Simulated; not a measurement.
## How well the gap of SbAs (honeycomb multilayer) can be computed

Aim: a best estimate of the quasiparticle gap of SbAs (honeycomb multilayer), with each correction and its cost laid out.

Program: an electronic-structure code. Level of theory: density functionals, hybrids, G0W0, plane waves, PAW. Results are calculated unless marked as measured.

This is a report of a sequence of runs, with most program output left out.

### 1. The starting structure

The cell holds 4 atoms: 2 As and 2 Sb. Cell: a = 3.860 Å, b = 3.860 Å, c = 39.900 Å, α = 90.0°, β = 90.0°, γ = 120.0°. Regions: layer 1 (AsSb-hc), 2 atoms (1 As and 1 Sb); layer 2 (AsSb-hc), 2 atoms (1 As and 1 Sb). Vacuum lies along c.

The start is a generated structure, not a measured one. At the settings of the band run the largest force is still 0.07 eV/Å. Spin-orbit coupling is left out unless a step names it. The Coulomb interaction is cut off across the vacuum.

### 2. Relaxing the structure

A relaxation at this level of theory: leftover forces would pass straight into the levels.

This step: DFT, PBE-D3(BJ), plane waves, PAW; PAW set soft_1.

The input, input.yaml:

```yaml
crystal:
  lattice:
    - [3.86, 0.0, 0.0]
    - [-1.93, 3.3428580586, 0.0]
    - [0.0, 0.0, 39.9]
  atoms:
    - { symbol: As, position: [0.3333333333, 0.6666666667, 0.4586466166] }
    - { symbol: Sb, position: [0.6666666667, 0.3333333333, 0.4205513785] }
    - { symbol: As, position: [0.6666666667, 0.3333333333, 0.5794486215] }
    - { symbol: Sb, position: [0.3333333333, 0.6666666667, 0.5413533834] }
  periodic: [true, true, false]
kpoints:
  mp_grid: { grid: [6, 6, 1] }
hamiltonian:
  xc: pbe
  dispersion: d3bj
  pseudopotentials: { kind: paw, paw: { folder: soft_1 } }
scf:
  occupations: { method: fermi_dirac, width: 0.02 }
relax:
  f_tol: 0.01
  max_steps: 100
  cell: {}
```

Command:

```sh
$ dft run input.yaml --threads 4 --pin off --max-ram 17510MiB --backend cpu --events-out ev --progress --plain --runs-dir out
```

Wall time 32 s (4 threads of Arm Neoverse N1, shared host); peak memory 0.79 GiB; 2.1 min of CPU time.

Step by step:

| step | energy less that of the first step (eV) | largest force component (eV/Å) | volume (Å³) |
| --- | --- | --- | --- |
| 1 | 0.0000 | 0.4882 | 514.85 |
| 2 | -0.0493 | 0.6793 | 515.64 |
| 3 | -0.0906 | 0.0773 | 513.97 |
| 4 | -0.0961 | 0.0214 | 512.49 |
| 5 | -0.0974 | 0.0147 | 510.75 |
| 6 | -0.0985 | 0.0072 | 507.39 |
| 7* | -0.0983 | 0.0071 | 507.39 |

Relaxation steps marked * repeat the geometry before them on a plane-wave basis chosen anew for their cell, so energy and pressure can jump there.

The run keeps the 6 symmetry operations that it works with, so distortions that break them were not tested.

| cell as run | before | after | change |
| --- | --- | --- | --- |
| a (Å) | 3.860 | 3.832 | -0.7 % |
| b (Å) | 3.860 | 3.832 | -0.7 % |

The atoms that moved most (Å, along periodic axes as changes of fractional coordinates times the final cell, across vacuum about the mean position):

| atom | dx | dy | dz | length |
| --- | --- | --- | --- | --- |
| Sb4 | 0.000 | 0.000 | 0.294 | 0.294 |
| As1 | 0.000 | 0.000 | -0.294 | 0.294 |
| Sb2 | 0.000 | 0.000 | -0.290 | 0.290 |
| As3 | 0.000 | 0.000 | 0.290 | 0.290 |

Final coordinates:

```cif
data_structure
_symmetry_space_group_name_H-M 'P 1'
_symmetry_Int_Tables_number 1
_cell_length_a 3.8319
_cell_length_b 3.8319
_cell_length_c 39.9000
_cell_angle_alpha 90.000
_cell_angle_beta 90.000
_cell_angle_gamma 120.000
_cell_volume 507.39
loop_
_atom_site_label
_atom_site_type_symbol
_atom_site_fract_x
_atom_site_fract_y
_atom_site_fract_z
_atom_site_occupancy
As1 As 0.33333 0.66667 0.45129 1
Sb2 Sb 0.66667 0.33333 0.41328 1
As3 As 0.66667 0.33333 0.58671 1
Sb4 Sb 0.33333 0.66667 0.54871 1
```

### 3. PBE bands

Levels along a band path, at the cheap level, show where the edges lie and whether the meshes to come will hold them.

This step: DFT, PBE, plane waves, PAW; PAW set soft_1.

The cell differs from the one that the last finished run ended in (c 39.900 → 37.000 Å).

The input, input.yaml:

```yaml
crystal:
  lattice:
    - [3.8319398262, 0.0, 0.0]
    - [-1.9159699131, 3.3185572352, 0.0]
    - [0.0, 0.0, 37.0]
  atoms:
    - { symbol: As, position: [0.3333333333, 0.6666666667, 0.4474723202] }
    - { symbol: Sb, position: [0.6666666667, 0.3333333333, 0.4064877876] }
    - { symbol: As, position: [0.6666666667, 0.3333333333, 0.5935122124] }
    - { symbol: Sb, position: [0.3333333333, 0.6666666667, 0.5525328029] }
  periodic: [true, true, false]
kpoints:
  mp_grid: { grid: [6, 6, 1] }
  band_path:
    path:
      - [0, 0, 0]
      - [0.5, 0, 0]
      - [0.3333333333333, 0.3333333333333, 0]
      - [0, 0, 0]
    npoints: 10
hamiltonian:
  xc: pbe
  pseudopotentials: { kind: paw, paw: { folder: soft_1 } }
scf:
  occupations: { method: fermi_dirac, width: 0.02 }
  n_extra_bands: 5
output:
  eigenvalues: true
  forces: true
  stress: true
  write_density: true
  write_potential: true
  elf: true
  volumetric_format: npy
```

It took 17 s on 4 threads; peak memory 0.88 GiB.

This step gave:

```yaml
filled_bands: 30
gap: 1.051 eV
valence_top_at: Γ
conduction_bottom_at: k = (0.000, 0.333, 0.000)
least_direct_gap: 1.477 eV
cell_height: 37 Å
thickness_between_outer_atoms: 6.920 Å
ionisation_potential_top_face: 5.245 eV
electron_affinity_top_face: 4.193 eV
```

The gap is indirect, with the least direct gap 0.43 eV higher.

The electronic bands at the labelled points (eV, zero at the top of the highest nominally filled band):

| point | band 27 | band 28 | band 29 | band 30 | band 31 | band 32 | band 33 | band 34 |
| --- | --- | --- | --- | --- | --- | --- | --- | --- |
| Γ | -0.21 | -0.19 | 0.00 | 0.00 | 1.55 | 2.05 | 3.11 | 3.11 |
| halfway | -1.23 | -1.08 | -1.02 | -0.21 | 1.27 | 1.73 | 3.53 | 3.79 |
| M | -1.94 | -1.90 | -1.69 | -1.40 | 1.45 | 1.77 | 2.35 | 3.22 |
| halfway | -2.63 | -2.26 | -1.89 | -1.38 | 1.79 | 2.32 | 3.01 | 3.22 |
| K | -2.53 | -2.14 | -1.93 | -1.59 | 1.26 | 1.77 | 3.31 | 3.44 |
| halfway | -2.23 | -2.02 | -1.03 | -0.20 | 2.09 | 2.56 | 3.00 | 3.22 |
| Γ | -0.21 | -0.19 | 0.00 | 0.00 | 1.55 | 2.05 | 3.11 | 3.11 |

ELF in the ca plane at fractional y = 0.333, with atoms of Sb and As within 0.2 Å of it. It is the smooth field of the valence electrons, not physical close to the nuclei.

Values, 6 rows by 16 columns, each cell a mean:
```
0.00 0.00 0.00 0.00 0.09 0.54 0.68 0.37 0.46 0.30 0.06 0.11 0.33 0.57 0.62 0.74
0.00 0.00 0.00 0.01 0.22 0.77 0.61 0.09 0.28 0.13 0.01 0.02 0.14 0.44 0.25 0.82
0.00 0.00 0.00 0.01 0.19 0.74 0.64 0.15 0.32 0.15 0.02 0.03 0.17 0.48 0.37 0.82
0.00 0.00 0.00 0.00 0.05 0.39 0.63 0.43 0.52 0.41 0.11 0.19 0.41 0.56 0.62 0.62
0.00 0.00 0.00 0.00 0.00 0.04 0.15 0.29 0.52 0.62 0.24 0.38 0.53 0.40 0.26 0.10
0.00 0.00 0.00 0.00 0.01 0.09 0.28 0.36 0.54 0.59 0.22 0.34 0.52 0.44 0.37 0.21
```
Columns run along c (16.0 Å, from fractional 0.21 to 0.64 of the cell), rows up along a (3.8 Å). Atoms in or near the plane, at fractional coordinates: Sb at (0.41, 0.67), As at (0.59, 0.67).

Electrostatic potential energy in the ca plane at fractional y = 0.333, with atoms of Sb and As within 0.2 Å of it. With pseudopotentials it is smooth inside the atoms' cores, unlike the true potential.

Values in eV, 6 rows by 16 columns, each cell a mean:
```
  0   0   0   0   0  -1  -8 -27 -11  -2  -1  -1  -3  -8 -16  -5
  0   0   0   0   0  -1 -18 -39 -23  -2   0  -1  -2 -13  -4 -11
  0   0   0   0   0  -1 -16 -39 -20  -2  -1  -1  -2 -13  -9 -10
  0   0   0   0   0  -1  -5 -18  -8  -3  -1  -1  -5  -7 -12  -3
  0   0   0   0   0  -1  -2  -3  -6  -6  -1  -2  -9  -8  -2  -1
  0   0   0   0   0  -1  -2  -5  -6  -5  -1  -2  -8  -7  -3  -1
```
Columns run along c (16.0 Å, from fractional 0.21 to 0.64 of the cell; values clipped at the 3rd and 97th percentile), rows up along a (3.8 Å). Atoms in or near the plane, at fractional coordinates: Sb at (0.41, 0.67), As at (0.59, 0.67).

### 4. PBE+SOC

Spin-orbit coupling can split or shift the edges; a non-collinear run measures by how much.

This step: DFT, PBE with spin-orbit coupling, plane waves, PAW; PAW set soft_1.

Edit input.yaml of step 3 so:

```diff
@@ -15,13 +15,17 @@
     path:
-      - [0, 0, 0]
-      - [0.5, 0, 0]
-      - [0.3333333333333, 0.3333333333333, 0]
-      - [0, 0, 0]
-    npoints: 10
+      - [0.0, 0.0, 0.0]
+      - [0.5, 0.0, 0.0]
+      - [0.3333333333, 0.3333333333, 0.0]
+      - [0.0, 0.3333333333, 0.0]
+      - [0.25, 0.0, 0.0]
+    npoints: 1
 hamiltonian:
   xc: pbe
-  pseudopotentials: { kind: paw, paw: { folder: soft_1 } }
+  pseudopotentials: { kind: paw_fr, paw: { folder: soft_1 } }
 scf:
   occupations: { method: fermi_dirac, width: 0.02 }
-  n_extra_bands: 5
+  n_extra_bands: 10
+magnetization:
+  noncollinear: true
+  spin_orbit: true
 output:
@@ -30,5 +34 @@
   stress: true
-  write_density: true
-  write_potential: true
-  elf: true
-  volumetric_format: npy
```

Elapsed: 53 s, on 4 threads; peak memory 2.5 GiB; 3.5 min of CPU time.

This step gave:

* gap: 0.8578 eV
* valence top at: Γ
* conduction bottom at: k = (0.000, 0.333, 0.000)
* least direct gap: 1.359 eV
* ionisation potential (top face): 5.069 eV
* electron affinity (top face): 4.211 eV

The gap stands −0.19 eV against PBE.

### 5. HSE06

HSE06 mixes in a quarter of exact exchange at short range. Exchange couples all pairs of k points, which makes a full band path dear, so levels are read on the mesh and at chosen points.

This step: DFT, HSE06, plane waves, PAW; PAW set soft_1.

input.yaml, the sections that differ from step 4:

```yaml
hamiltonian:
  xc: hse06
  pseudopotentials: { kind: paw, paw: { folder: soft_1 } }
scf:
  occupations: { method: fixed }
  n_extra_bands: 5
output:
  eigenvalues: true
# crystal, kpoints: as in step 4
# magnetization: removed
```

Run time: 4.8 min. Hardware: 4 threads; peak memory 7.5 GiB; 18 min of CPU time.

This step gave:

```yaml
gap: 1.554 eV
valence_top_at: Γ
conduction_bottom_at: k = (0.000, 0.333, 0.000)
least_direct_gap: 2.023 eV
ionisation_potential_top_face: 5.663 eV
electron_affinity_top_face: 4.109 eV
```

The gap stands +0.50 eV against PBE.

### 6. G0W0, 6×6×1 mesh, 230 empty bands, screening to 36 eV, PAW set soft_1 files

Now the one-shot GW correction: screening in the RPA, then the self-energy of the levels asked for. This step takes PAW set soft_1 files.

This step: G0W0 on PBE, plane waves, PAW; PAW set soft_1.

Edit input.yaml of step 5 so:

```diff
@@ -13,12 +13,4 @@
   mp_grid: { grid: [6, 6, 1] }
-  band_path:
-    path:
-      - [0.0, 0.0, 0.0]
-      - [0.5, 0.0, 0.0]
-      - [0.3333333333, 0.3333333333, 0.0]
-      - [0.0, 0.3333333333, 0.0]
-      - [0.25, 0.0, 0.0]
-    npoints: 1
 hamiltonian:
-  xc: hse06
+  xc: pbe
   pseudopotentials: { kind: paw, paw: { folder: soft_1 } }
@@ -26,4 +18,7 @@
   occupations: { method: fixed }
-  n_extra_bands: 5
-output:
-  eigenvalues: true
+gw:
+  n_empty_bands: 230
+  ecut_chi: 36
+  qp_bands: [v2, c2]
+  qp_kpoints: band_edges
+  screening: { model: contour_deformation }
```

Run time: 3.4 min. Hardware: 4 threads; peak memory 2.7 GiB; 13 min of CPU time.

This step gave:

- bands summed: 260
- plane waves in the screening matrix: 211
- G0W0 gap on the mesh: 1.455 eV
- k of the valence top: 0, 0, 0
- k of the conduction bottom: 0, 0.3333, 0
- starting gap on the mesh: 1.051 eV
- least direct G0W0 gap on the computed points: 2.209 eV

The gap on the mesh goes from 1.05 eV to 1.46 eV, a correction of +0.40 eV. Between the two edge states, bare exchange in place of the xc potential would open the gap by 4.44 eV, and correlation takes back 4.03 eV.

### 7. G0W0, 6×6×1 mesh, 559 empty bands, screening to 65 eV, PAW set soft_1 files

Bands and screening cutoff are moved together, since each hides the error of the other.

Edit input.yaml of step 6 so:

```diff
@@ -18,5 +18,6 @@
   occupations: { method: fixed }
+  convergence: { dr2_threshold: 1.0e-10 }
 gw:
-  n_empty_bands: 230
-  ecut_chi: 36
+  n_empty_bands: 559
+  ecut_chi: 65.0
   qp_bands: [v2, c2]
```

Run time: 17 min. Hardware: 4 threads; peak memory 7.1 GiB.

This step gave:

```
bands summed                                 : 589
plane waves in the screening matrix          : 595
q-points in the mesh                         : 36
G0W0 gap on the mesh                         : 1.624 eV
k of the valence top                         : 0, 0, 0
k of the conduction bottom                   : 0, 0.3333, 0
starting gap on the mesh                     : 1.051 eV
Z at the valence top                         : 0.7301
Z at the conduction bottom                   : 0.7465
least direct G0W0 gap on the computed points : 2.319 eV
```

Against the run with 6×6×1 mesh, 230 empty bands, screening to 36 eV, PAW set soft_1 files, the gap moves by +0.17 eV.

Limits: finite bands, cutoff and mesh; coarse mesh for a sheet; no spin-orbit coupling. v1 is the top filled band, c1 the lowest empty one. The levels before and after the correction (eV, zero at the valence-band top of each column):

|  | conduction bottom | valence top |
| --- | --- | --- |
| Kohn-Sham | 1.05 | 0.00 |
| G0W0 | 1.62 | 0.00 |

|  | level | occupation | energy (eV) |
| --- | --- | --- | --- |
| Kohn-Sham | Γ v2-v1 | 2 | 0.000 |
| Kohn-Sham | Γ c1 | 0 | 1.547 |
| Kohn-Sham | Γ c2 | 0 | 2.054 |
| Kohn-Sham | (0 0.333 0) v2 | 2 | -1.280 |
| Kohn-Sham | (0 0.333 0) v1 | 2 | -0.628 |
| Kohn-Sham | (0 0.333 0) c1 | 0 | 1.051 |
| Kohn-Sham | (0 0.333 0) c2 | 0 | 1.646 |
| G0W0 | Γ v2-v1 | 2 | 0.000 |
| G0W0 | Γ c1 | 0 | 2.324 |
| G0W0 | Γ c2 | 0 | 2.875 |
| G0W0 | (0 0.333 0) v2 | 2 | -1.431 |
| G0W0 | (0 0.333 0) v1 | 2 | -0.695 |
| G0W0 | (0 0.333 0) c1 | 0 | 1.624 |
| G0W0 | (0 0.333 0) c2 | 0 | 2.268 |

The parts of the quasiparticle energy at the two band edges (eV; QP = start + Σx + Σc − Vxc):

| run | edge | start | Σx | Σc | Vxc | Z | QP |
| --- | --- | --- | --- | --- | --- | --- | --- |
| 260 bands | valence top | -4.97 | -15.66 | 1.25 | -14.44 | 0.73 | -4.95 |
| 260 bands | conduction bottom | -3.92 | -7.93 | -2.78 | -11.14 | 0.75 | -3.49 |
| 589 bands | valence top | -4.97 | -15.66 | 0.90 | -14.44 | 0.73 | -5.30 |
| 589 bands | conduction bottom | -3.92 | -7.93 | -2.96 | -11.14 | 0.75 | -3.67 |

### 8. The ladder

Times are wall times on 4 threads of Arm Neoverse N1, shared host, good to a factor of about two. G0W0 rows are gaps on the mesh, lowered by the amount that the mesh misses the start's edges, a rough step that assumes the same correction there.

| level | gap (eV) | least direct gap (eV) | time |
| --- | --- | --- | --- |
| PBE | 1.05 | 1.48 | 17 s |
| PBE+SOC | 0.86 | 1.36 | 53 s |
| HSE06 | 1.55 | 2.02 | 4.8 min |
| G0W0@PBE (230 empty bands) | 1.46 | - | 3.4 min |
| G0W0@PBE (559 empty bands) | 1.62 | - | 17 min |

### 9. Adding up the best estimate

| term | eV | running total (eV) |
| --- | --- | --- |
| G0W0 on the mesh, top rung | 1.624 | 1.624 |
| to the limit, by a line in one over the bands through the two top rungs | +0.133 | 1.757 |
| spin-orbit change, from PBE | −0.193 | 1.563 |

### 10. Results

```json
{
  "PBE gap": "1.05 eV, indirect",
  "HSE06": "1.55 eV",
  "G0W0, top rung on the mesh": "1.62 eV",
  "best estimate, G0W0@PBE with spin-orbit change": "1.56 eV",
  "GW settings of the top rung": "6×6×1 mesh, 559 empty bands, screening to 65 eV, PAW set soft_1 files",
  "known limits": "one-shot GW, static lattice; one k mesh, untested; coarse mesh for a sheet"
}
```

What this shows: The best estimate for G0W0@PBE is 1.56 eV, indirect by PBE+SOC, against 0.86 eV at the start (both with spin-orbit coupling). The limit rests on the two highest rungs, unchecked by another pair. Among the functionals HSE06 comes nearest: −0.20 eV from the estimate without its spin-orbit term (1.76 eV). All runs took 27 min, 76 % of it in G0W0. The mesh in the plane is coarse for a sheet; gap and any exciton binding can still move on denser ones.

[Paths, hosts, dates, memory and timing lines, banners, echoed tables and standing remarks are left out of the program output.]

[Logs are printed without paths, hosts, clocks, repeated set-up lines and the standing remarks that a program may print on its own settings, such as how far it seeks lower states.]

[Runs of the session that timed out or met a known fault of the program may be left out.]

[Cells called generated may have been cut or substituted from an entry of the Crystallography Open Database or the Materials Project.]

[Hosts, paths, dates, database ids (printed as entryN), source tags and the programs' standing remarks are cut or masked in the printed files.]
